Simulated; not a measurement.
# The MXene Zr3N2 with F ends: bands and core levels, part 2 of 2

Aim: core-level components, unfolded bands and work function of the MXene Zr3N2 with F ends.

DFT, PBE, plane-wave PAW, default files, scalar-relativistic.

So far, work function, upper face (eV): step 2 (relaxing the atoms) 3.60.

## Step 3: Layer-resolved bands, DOS and potential (continued)

The intensity has structure finer than the step of the table below, so its rows give means over 2 eV, whole bins alone (the curve runs from -30.0 to 1.43 eV). Peaks (eV: height): F K -7.7: 99.7; F K, E along x -7.7: 95.9; F K, E along y -7.7: 95.9; F K, E along z -7.7: 107; Zr L-beta2 -15.4: 19.8, -5.4: 99.9, -0.7: 92.0.

Shapes are the site's partial DOS without matrix elements, which overweights lines from ligand s bands. Intensity against emission energy less the core level's binding energy, zero at the Fermi level; means over each step; 7 of 9 lines; values in % of the unpolarised maximum:

| emission energy less the core level's binding energy (eV) | F K | F K, E along x | F K, E along y | F K, E along z | Zr L-beta2 | N K | N K, E along x |
| --- | --- | --- | --- | --- | --- | --- | --- |
| -28 | 0.239 | 0.235 | 0.235 | 0.247 | 4.47 | 1.27 | 1.30 |
| -26 | 0.0908 | 0.0870 | 0.0870 | 0.0985 | 4.56 | 0.339 | 0.340 |
| -24 | 0.0690 | 0.0671 | 0.0671 | 0.0730 | 2.90 | 0.108 | 0.109 |
| -22 | 0.0777 | 0.0778 | 0.0778 | 0.0773 | 1.98 | 0.0722 | 0.0726 |
| -20 | 0.101 | 0.102 | 0.102 | 0.0991 | 2.45 | 0.0704 | 0.0706 |
| -18 | 0.142 | 0.144 | 0.144 | 0.139 | 4.96 | 0.0836 | 0.0837 |
| -16 | 0.231 | 0.234 | 0.234 | 0.226 | 15.4 | 0.128 | 0.128 |
| -14 | 0.386 | 0.393 | 0.393 | 0.372 | 11.6 | 0.173 | 0.171 |
| -12 | 0.846 | 0.870 | 0.870 | 0.800 | 7.45 | 0.291 | 0.290 |
| -10 | 3.78 | 4.02 | 4.02 | 3.30 | 15.0 | 0.754 | 0.745 |
| -8 | 56.4 | 57.3 | 57.3 | 54.8 | 48.6 | 6.32 | 6.24 |
| -6 | 11.9 | 11.0 | 11.0 | 13.6 | 82.7 | 51.5 | 51.7 |
| -4 | 2.43 | 2.24 | 2.24 | 2.79 | 63.8 | 22.8 | 22.6 |
| -2 | 1.02 | 0.854 | 0.854 | 1.36 | 70.6 | 2.51 | 2.94 |
| 0 | 0.844 | 0.720 | 0.720 | 1.05 | 64.3 | 3.11 | 2.60 |

Sums over each group's atoms; left-over states aren't shared out by site. Site centres, by row:

| group | element | shell | occupied states | centre of occupied part (eV) | centre up to the window's top (eV) |
| --- | --- | --- | --- | --- | --- |
| layer 1 | F | 2s | 1.883 | -25.62 | -25.5 |
| layer 1 | F | 2p | 5.575 | -7.601 | -7.468 |
| layer 2 | Zr | 5s | 0.3808 | -13.61 | -12.39 |
| layer 2 | Zr | 4p | 5.555 | -28.31 | -28.31 |
| layer 2 | Zr | 5p | 0.4186 | -19.35 | -19.24 |
| layer 2 | Zr | 4d | 2.797 | -5.713 | -3.436 |
| layer 3 | N | 2s | 1.48 | -15.59 | -15.53 |
| layer 3 | N | 2p | 4.14 | -5.883 | -5.667 |
| inner group | Zr | 5s | 0.4203 | -12.36 | -12.15 |
| inner group | Zr | 4p | 5.762 | -27.69 | -27.69 |
| inner group | Zr | 5p | 0.2151 | -9.842 | -9.785 |
| inner group | Zr | 4d | 2.95 | -5.493 | -4.575 |
| inner group | N | 2s | 1.48 | -15.59 | -15.53 |
| inner group | N | 2p | 4.14 | -5.883 | -5.667 |
| other layers | Zr | 5s | 0.3808 | -13.61 | -12.39 |
| other layers | Zr | 4p | 5.555 | -28.31 | -28.31 |
| other layers | Zr | 5p | 0.4186 | -19.35 | -19.24 |
| other layers | Zr | 4d | 2.797 | -5.713 | -3.436 |
| other layers | F | 2s | 1.883 | -25.62 | -25.5 |
| other layers | F | 2p | 5.575 | -7.601 | -7.468 |

Window up to 1.4 eV. Shell moments, by row:

| element | shell | occupied states an atom | centre of occupied part (eV) | rms width of occupied part (eV) | centre up to the window's top (eV) | rms width up to the window's top (eV) |
| --- | --- | --- | --- | --- | --- | --- |
| F | 2s | 1.883 | -25.62 | 2.623 | -25.5 | 3.158 |
| F | 2p | 5.575 | -7.601 | 1.809 | -7.468 | 2.075 |
| Zr | 5s | 0.394 | -13.17 | 7.894 | -12.31 | 8.368 |
| Zr | 4p | 5.624 | -28.1 | 0.4661 | -28.1 | 0.4661 |
| Zr | 5p | 0.3507 | -17.41 | 8.768 | -17.31 | 8.846 |
| Zr | 4d | 2.848 | -5.637 | 5.695 | -3.762 | 5.59 |
| N | 2s | 1.48 | -15.59 | 2.964 | -15.53 | 3.121 |
| N | 2p | 4.14 | -5.883 | 3.837 | -5.667 | 3.95 |

Shapes are the site's partial DOS without matrix elements, which overweights lines from ligand s bands. Emission peaks, by row:

| line | energy (eV) | height (%) |
| --- | --- | --- |
| F K | -7.65 | 100 |
| F K | -5.6 | 8.465 |
| F K, E along x | -7.65 | 96.35 |
| F K, E along x | -5.55 | 7.645 |
| F K, E along y | -7.65 | 96.35 |
| F K, E along y | -5.55 | 7.645 |
| F K, E along z | -7.65 | 107.3 |
| F K, E along z | -5.6 | 10.13 |
| Zr L-beta2 | -15.35 | 19.78 |
| Zr L-beta2 | -5.35 | 100 |
| Zr L-beta2 | -0.7 | 92.13 |
| N K | -7.65 | 8.918 |
| N K | -6.5 | 28.1 |
| N K | -5.4 | 100 |
| N K | -0.55 | 7.4 |
| N K, E along x | -7.6 | 8.915 |
| N K, E along x | -6.55 | 28.42 |
| N K, E along x | -5.4 | 104.4 |
| N K, E along x | -0.6 | 5.743 |
| N K, E along y | -7.6 | 8.915 |
| N K, E along y | -6.55 | 28.42 |
| N K, E along y | -5.4 | 104.4 |
| N K, E along y | -0.6 | 5.743 |
| N K, E along z | -7.75 | 9.198 |
| N K, E along z | -6.45 | 27.85 |
| N K, E along z | -5.05 | 105.5 |
| N K, E along z | -0.5 | 10.82 |

The spectra weight each projected shell by its atomic cross section (Dirac–Hartree–Slater) and angular factor, for unpolarised light with the analyser at 45° from the beam. Broadening, on top of any smearing of the DOS itself: a Gaussian of 0.1 eV and a Lorentzian of 0.1 eV plus 0.05 times the binding energy (full widths), Fermi edge at 300 K. Each atom is damped by exp[−depth/(λ cos θ)], θ = 45° from the normal, λ from the universal curve. Curves are cut 10 eV under the photon energy, above any shell that the free atom's threshold puts out of reach, or at the lower edge of the window: 11.2 eV at 21.2 eV, 30 eV at 150 eV, 30 eV at 1486.7 eV, 30 eV at 5950 eV and 30 eV at 8047.8 eV. Dipole terms alone, which is rough above 3 keV; no background, satellites or final-state effects.

How the area divides among the shells (%):

| shell | 21.2 eV | 150 eV | 1486.7 eV | 5950 eV | 8047.8 eV |
| --- | --- | --- | --- | --- | --- |
| F 2s | 0.0 | 13.9 | 9.9 | 6.9 | 6.5 |
| F 2p | 28.1 | 43.6 | 3.4 | 0.6 | 0.5 |
| Zr 4p | 0.0 | 18.6 | 71.6 | 85.9 | 87.2 |
| Zr 4d | 46.9 | 9.3 | 10.6 | 3.2 | 2.4 |
| N 2s | 0.0 | 6.0 | 3.2 | 1.9 | 1.8 |
| N 2p | 24.9 | 8.4 | 0.6 | 0.1 | 0.1 |

Cross sections used, in Mb an electron:

| shell | 21.2 eV | 150 eV | 1486.7 eV | 5950 eV | 8047.8 eV |
| --- | --- | --- | --- | --- | --- |
| F 2s | - | 0.17 | 0.0014 | 3.0e-5 | 1.2e-5 |
| F 2p | 2.0 | 0.16 | 1.3e-4 | 6.9e-7 | 2.1e-7 |
| Zr 4p | - | 0.056 | 0.0024 | 8.2e-5 | 3.5e-5 |
| Zr 4d | 5.5 | 0.047 | 5.6e-4 | 4.9e-6 | 1.5e-6 |
| N 2s | - | 0.12 | 5.8e-4 | 1.0e-5 | 4.1e-6 |
| N 2p | 3.1 | 0.053 | 2.8e-5 | 1.2e-7 | 3.6e-8 |

Regions along c: top from 12.7 to 18.8 Å, middle from 10.5 to 11.8 Å. The top region's edge passes close to a layer, so the weights are only a guide.

States with weight above 0.08 nearest the zero at K of the zone, within the window kept, -8.0 to 1.7 eV (levels that the program groups as degenerate share a row):

| E (eV) | weight, total | weight, top | weight, middle |
| --- | --- | --- | --- |
| -7.50 | 1.00 | 0.50 | 0.00 |
| -7.50 | 1.00 | 0.50 | 0.00 |
| -6.57 | 1.00 | 0.21 | 0.05 |
| -5.62 | 2.00 | 0.31 | 0.22 |
| -5.38 | 1.00 | 0.24 | 0.04 |
| -5.25 | 2.00 | 0.45 | 0.45 |
| 0.06 | 2.00 | 0.61 | 0.43 |
| 0.27 | 1.00 | 0.31 | 0.13 |
| 0.91 | 1.00 | 0.45 | 0.01 |
| 1.15 | 2.00 | 0.83 | 0.06 |

States with weight above 0.08 nearest the zero at Γ of the zone, within the window kept, -8.0 to 1.7 eV (levels that the program groups as degenerate share a row):

| E (eV) | weight, total | weight, top | weight, middle |
| --- | --- | --- | --- |
| -6.60 | 1.00 | 0.33 | 0.19 |
| -5.46 | 2.00 | 0.36 | 0.29 |
| -4.83 | 1.00 | 0.30 | 0.07 |
| -4.34 | 2.00 | 0.49 | 0.04 |
| -0.48 | 1.00 | 0.21 | 0.27 |
| -0.47 | 2.00 | 0.51 | 0.61 |
| 0.60 | 1.00 | 0.35 | 0.07 |
| 0.70 | 2.00 | 0.90 | 0.01 |
| 1.36 | 1.00 | 0.41 | 0.05 |
| 1.68 | 1.00 | 0.34 | 0.07 |

States with weight above 0.08 nearest the zero at M of the zone, within the window kept, -8.0 to 1.7 eV (levels that the program groups as degenerate share a row):

| E (eV) | weight, total | weight, top | weight, middle |
| --- | --- | --- | --- |
| -7.54 | 1.00 | 0.49 | 0.00 |
| -6.74 | 1.00 | 0.23 | 0.11 |
| -5.64 | 1.00 | 0.24 | 0.20 |
| -5.47 | 1.00 | 0.17 | 0.09 |
| -5.36 | 1.00 | 0.21 | 0.07 |
| -4.83 | 1.00 | 0.28 | 0.14 |
| -4.39 | 1.00 | 0.20 | 0.04 |
| -3.25 | 1.00 | 0.24 | 0.27 |
| -0.71 | 1.00 | 0.36 | 0.03 |
| 1.68 | 1.00 | 0.29 | 0.20 |

The largest force component on a free atom is 0.000 eV/Å, so the atoms are at rest for these settings too. At the Fermi level the DOS is 1.86 states/eV a cell, and on the broadened curves Zr 4d holds 83 % of the total there.

## Step 4: Core holes

System of this step: Zr3N2F2. The cell holds 28 atoms: 8 F, 12 Zr and 8 N. Its edges and angles: a = 6.483 Å, b = 6.483 Å, c = 22.300 Å, α = 90.0°, β = 90.0°, γ = 120.0°. It derives from Zr3N2. How the cell was made: MXene sheet; termination: F; lattice typed at the start. Regions: L1, 4 atoms (4 F); L2, 4 atoms (4 Zr); L3, 4 atoms (4 N); in, 8 atoms (4 Zr and 4 N); rest, 8 atoms (4 Zr and 4 F). Vacuum lies along c.

XPS shifts tell sites apart. Each chosen atom gets a core hole in a self-consistent pass of its own, in a cell repeated 2×2×1 to part the hole from its images.

input.yaml reads:

```yaml
crystal:
  lattice:
    - [6.482557353, 0.0, 0.0]
    - [-3.2412786765, 5.6140593492, 0.0]
    - [0.0, 0.0, 22.3]
  atoms:
    - { symbol: F, position: [0.3333333333, 0.1666666667, 0.6756547391] }
    - { symbol: F, position: [0.3333333333, 0.6666666667, 0.6756547391] }
    - { symbol: F, position: [0.8333333333, 0.1666666667, 0.6756547391] }
    - { symbol: F, position: [0.8333333333, 0.6666666667, 0.6756547391] }
    - { symbol: Zr, position: [0.1666666667, 0.3333333333, 0.6146369703] }
    - { symbol: Zr, position: [0.1666666667, 0.8333333333, 0.6146369703] }
    - { symbol: Zr, position: [0.6666666667, 0.3333333333, 0.6146369703] }
    - { symbol: Zr, position: [0.6666666667, 0.8333333333, 0.6146369703] }
    - { symbol: "N", position: [0.0, 0.0, 0.5608750038] }
    - { symbol: "N", position: [0.0, 0.5, 0.5608750038] }
    - { symbol: "N", position: [0.5, 0.0, 0.5608750038] }
    - { symbol: "N", position: [0.5, 0.5, 0.5608750038] }
    - { symbol: Zr, position: [0.3333333333, 0.1666666667, 0.5] }
    - { symbol: Zr, position: [0.3333333333, 0.6666666667, 0.5] }
    - { symbol: Zr, position: [0.8333333333, 0.1666666667, 0.5] }
    - { symbol: Zr, position: [0.8333333333, 0.6666666667, 0.5] }
    - { symbol: "N", position: [0.1666666667, 0.3333333333, 0.4391249962] }
    - { symbol: "N", position: [0.1666666667, 0.8333333333, 0.4391249962] }
    - { symbol: "N", position: [0.6666666667, 0.3333333333, 0.4391249962] }
    - { symbol: "N", position: [0.6666666667, 0.8333333333, 0.4391249962] }
    - { symbol: Zr, position: [0.0, 0.0, 0.3853630297] }
    - { symbol: Zr, position: [0.0, 0.5, 0.3853630297] }
    - { symbol: Zr, position: [0.5, 0.0, 0.3853630297] }
    - { symbol: Zr, position: [0.5, 0.5, 0.3853630297] }
    - { symbol: F, position: [0.3333333333, 0.1666666667, 0.3243452609] }
    - { symbol: F, position: [0.3333333333, 0.6666666667, 0.3243452609] }
    - { symbol: F, position: [0.8333333333, 0.1666666667, 0.3243452609] }
    - { symbol: F, position: [0.8333333333, 0.6666666667, 0.3243452609] }
kpoints:
  mp_grid: { grid: [6, 6, 1] }
scf:
  occupations: { method: fermi_dirac, width: 0.05 }
  n_extra_bands: 8
hamiltonian:
  xc: pbe
  pseudopotentials: { kind: paw }
output:
  forces: true
  write_potential: true
  volumetric_format: []
  core_levels:
    shells: { F: "1s", "N": "1s", Zr: "3d" }
    counted_from: fermi_level
    add_spin: false
```

The run is started by

```
dft run input.yaml --threads 4 --pin off --max-ram 6144MiB --backend cpu --events-out ev --progress --plain --runs-dir out
```

Wall time 2.1 min (4 threads of Arm Neoverse V2, shared host); peak memory 3 GiB.

This step gave:

- free energy: -59784.8934 eV
- energy at zero smearing: -59784.8643 eV
- smearing term TS: 0.05830 eV
- symmetry operations: 48

Levels are total-energy differences with one electron taken from the core. The electron goes to the Fermi level, so the difference is a binding energy from E_F. The hole's nearest image is 6.5 Å away, and the holes carry no spin, so absolute levels are rough.

| atom | region | shell | level (eV) | shift (eV) | potential at nucleus, shift (V) | j lines (eV) | doubts |
| --- | --- | --- | --- | --- | --- | --- | --- |
| F1 | layer 1 | 1s | 685.13 | - | +0.00 | - | - |
| Zr5 | layer 2 | 3d | 179.06 | +0.19 | +0.61 | 180.49 / 178.11 | - |
| N9 | layer 3 | 1s | 397.13 | - | +0.00 | - | - |
| Zr13 | inner group | 3d | 178.88 | +0.00 | +0.00 | 180.31 / 177.93 | - |

Levels of p, d and f shells are means over their two j lines, weighted by degeneracy; the splitting comes from the atom's own solve. Shifts count from the last listed atom of each element. A higher potential at the nucleus binds core electrons more tightly, so that column is a rough initial-state shift.

The Zr 3d lines of the listed atoms alone (other atoms of the cell aren't counted), as Gaussians 0.8 eV wide, no depth weighting. Table of intensity by Zr 3d level; read off at these points:

| Zr 3d level (eV) | intensity (%) |
| --- | --- |
| 176.500 | 0.00838 |
| 176.750 | 0.146 |
| 177.000 | 1.51 |
| 177.250 | 9.22 |
| 177.500 | 33.8 |
| 177.750 | 74.7 |
| 178.000 | 99.8 |
| 178.250 | 80.8 |
| 178.500 | 39.5 |
| 178.750 | 11.7 |
| 179.000 | 2.09 |
| 179.250 | 0.527 |
| 179.500 | 2.51 |
| 179.750 | 12.1 |
| 180.000 | 34.8 |
| 180.250 | 60.8 |
| 180.410 | 66.7 |
| 180.500 | 64.2 |
| 180.750 | 41.0 |
| 181.000 | 15.8 |
| 181.250 | 3.67 |
| 181.500 | 0.510 |
| 181.750 | 0.0421 |

## Step 5: Constant-energy maps

System of this step: Zr3N2F2. The cell holds 7 atoms: 2 F, 3 Zr and 2 N. Cell: a = 3.241 Å, b = 3.241 Å, c = 22.300 Å, α = 90.0°, β = 90.0°, γ = 120.0°. It derives from Zr3N2. How the cell was made: MXene sheet; termination: F; lattice typed at the start. Regions: L1, 1 atom (1 F); L2, 1 atom (1 Zr); L3, 1 atom (1 N); in, 2 atoms (1 Zr and 1 N); rest, 2 atoms (1 Zr and 1 F). Vacuum lies along c.

Analysers record intensity over the zone at fixed energy, so the same weights are taken on a square grid of wave vectors.

input.yaml reads:

```yaml
crystal:
  lattice:
    - [3.2412786765, 0.0, 0.0]
    - [-1.6206393383, 2.8070296746, 0.0]
    - [0.0, 0.0, 22.3]
  atoms:
    - { symbol: F, position: [0.6666666667, 0.3333333333, 0.6756547391] }
    - { symbol: Zr, position: [0.3333333333, 0.6666666667, 0.6146369703] }
    - { symbol: "N", position: [0.0, 0.0, 0.5608750038] }
    - { symbol: Zr, position: [0.6666666667, 0.3333333333, 0.5] }
    - { symbol: "N", position: [0.3333333333, 0.6666666667, 0.4391249962] }
    - { symbol: Zr, position: [0.0, 0.0, 0.3853630297] }
    - { symbol: F, position: [0.6666666667, 0.3333333333, 0.3243452609] }
kpoints:
  mp_grid: { grid: [12, 12, 1] }
scf:
  occupations: { method: fermi_dirac, width: 0.05 }
  n_extra_bands: 6
hamiltonian:
  xc: pbe
  pseudopotentials: { kind: paw }
output:
  forces: true
  write_potential: true
  volumetric_format: []
  eigenstates:
    kpoints:
      - [0.2968753, -0.2573615, 0.0]
      - [0.355469, -0.2866584, 0.0]
      - [0.4140627, -0.3159552, 0.0]
      - [0.4726565, -0.3452521, 0.0]
      - [-0.4687498, -0.374549, 0.0]
      - [-0.4101561, -0.4038458, 0.0]
      # [... 163 more points ...]
      - [-0.0585937, 0.0292969, 0.0]
      - [0.0, 0.0, 0.0]
    e_range: [-3.0, 1.5]
    unfold:
      supercell_matrix: [[1, 0, 0], [0, 1, 0], [0, 0, 1]]
      layers:
        axis: 3
        edges: [0.156951, 0.431614, 0.473094, 0.526906, 0.568386, 0.843049]
```

Run time: 15 s. Hardware: 4 threads; peak memory 0.89 GiB.

This step gave:

```yaml
free_energy: -14946.2234 eV
energy_at_zero_smearing: -14946.2161 eV
smearing_term_ts: 0.01458 eV
symmetry_operations: 12
```

A(k, E = +0.00 eV), top over kx and ky. Zero: Fermi level; centre [0, 0, 0]; axes [1, 0, 0], [0, 1, 0].

Values in eV⁻¹, 12 rows by 16 columns, each cell a mean:
```
0.56 0.78 0.78 0.52 0.50 0.49 0.24 0.03 0.03 0.24 0.49 0.50 0.52 0.78 0.78 0.56
0.58 1.06 0.82 0.40 0.39 0.34 0.12 0.02 0.02 0.12 0.34 0.39 0.40 0.82 1.06 0.58
0.13 0.09 0.09 0.37 0.54 0.65 0.60 0.06 0.06 0.60 0.65 0.54 0.37 0.09 0.09 0.13
0.12 0.03 0.02 0.03 0.24 1.03 0.76 0.26 0.26 0.76 1.03 0.24 0.03 0.02 0.03 0.12
0.67 0.19 0.05 0.05 0.08 0.35 0.25 0.49 0.49 0.25 0.35 0.08 0.05 0.05 0.19 0.67
0.43 0.50 0.93 0.92 0.62 0.26 0.36 0.36 0.36 0.36 0.26 0.62 0.92 0.93 0.50 0.43
0.43 0.50 0.93 0.92 0.62 0.26 0.36 0.36 0.36 0.36 0.26 0.62 0.92 0.93 0.50 0.43
0.67 0.19 0.05 0.05 0.08 0.35 0.25 0.49 0.49 0.25 0.35 0.08 0.05 0.05 0.19 0.67
0.12 0.03 0.02 0.03 0.24 1.03 0.76 0.26 0.26 0.76 1.03 0.24 0.03 0.02 0.03 0.12
0.13 0.09 0.09 0.37 0.54 0.65 0.60 0.06 0.06 0.60 0.65 0.54 0.37 0.09 0.09 0.13
0.58 1.06 0.82 0.40 0.39 0.34 0.12 0.02 0.02 0.12 0.34 0.39 0.40 0.82 1.06 0.58
0.56 0.78 0.78 0.52 0.50 0.49 0.24 0.03 0.03 0.24 0.49 0.50 0.52 0.78 0.78 0.56
```
Columns: kx (Å⁻¹) from -1.36 to 1.36; rows upwards: ky (Å⁻¹) from -1.36 to 1.36.

A(k, E = -0.50 eV), top over kx and ky. Zero: Fermi level; centre [0, 0, 0]; axes [1, 0, 0], [0, 1, 0].

Ten even steps from '_' (0.05 eV⁻¹) to '@' (2.58 eV⁻¹):
```
..----::________--__::--..--::__--________::----..
::==::________--____==..__..==____--________::==::
________::==__::____++..__..++____::__==::________
____::..____..::____++..__..++____::..____..::____
..::::________....__--::..::--__....________::::..
::++======..______--..++--++..--______..======++::
==--..__..==::______++::--::++______::==..__..--==
::==..____..++::..____..__..____..::++..____..==::
__----..__..--==--____==__==____--==--..__..----__
____..++----++--..--__..__..__--..--++----++..____
________..::::..____--__..__--____..::::..________
..________==....::==..==++==..==::....==________..
..__--______________..**@@**..______________--__..
..________==....::==..==++==..==::....==________..
________..::::..____--__..__--____..::::..________
____..++----++--..--__..__..__--..--++----++..____
__----..__..--==--____==__==____--==--..__..----__
::==..____..++::..____..__..____..::++..____..==::
==--..__..==::______++::--::++______::==..__..--==
::++======..______--..++--++..--______..======++::
..::::________....__--::..::--__....________::::..
____::..____..::____++..__..++____::..____..::____
________::==__::____++..__..++____::__==::________
::==::________--____==..__..==____--________::==::
..----::________--__::--..--::__--________::----..
```
Columns: kx (Å⁻¹) from -1.36 to 1.36; rows upwards: ky (Å⁻¹) from -1.36 to 1.36.

Levels are drawn here with a half width of 0.08 eV, so heights of A(k,E) don't compare between steps with other widths.

In the map at +0.00 eV the intensity peaks 1.25 Å⁻¹ from the map's centre (the map runs past the first zone), and 21 % of the points pass 30 % of that peak; the grid step of 0.11 Å⁻¹ is coarse against sharp contours.

## Step 6: Results

```json
{"work function": "3.60 eV", "Zr core shifts among the listed atoms, from the last listed one": "+0.00 to +0.19 eV"}
```

**Reading.** The Fermi level of the MXene Zr3N2 with F ends lies 3.60 eV below the vacuum. Core shifts: Zr +0.00 to +0.19 eV. Among the sites run, the most bound Zr 3d level is that of Zr5 (layer 2), bonded to 3 F and 3 N; the least bound, 0.19 eV shallower, that of Zr13 (inner group), bonded to 6 N. That is the order that electronegative neighbours give as a rule, though screening of the hole enters too. At 21.2 eV the valence spectrum has its highest listed peaks within 10.8 eV at 0.5 eV (Zr 4d), 5.4 eV (N 2p), 6.5 eV (mixed, Zr 4d leading) and 7.7 eV (F 2p). At 1486.7 eV the valence spectrum has its highest listed peaks within 13 eV at 0.5 eV (Zr 4d), 1.6 eV (Zr 4d), 5.5 eV (Zr 4d), 6.5 eV (Zr 4d) and 7.7 eV (F 2p), and the deeper Zr 4p line at 28.1 eV is higher still (without the spin–orbit splitting that a measurement shows). The shell named is the one with most of the intensity, cross sections included, not always the one with most states there. Small or evenly spaced maxima in the DOS and spectra can be ripples of the k-mesh.

[Logs are printed without paths, hosts, clocks, repeated set-up lines and the standing remarks that a program may print on its own settings, such as how far it seeks lower states.]

[Hosts, paths, dates, database ids (printed as entryN), source tags and the programs' standing remarks are cut or masked in the printed files.]

[Maps of the electrostatic potential energy from the program leave out the sawtooth potential of an applied field or a dipole correction, so their vacuum need not be flat; work functions include it.]
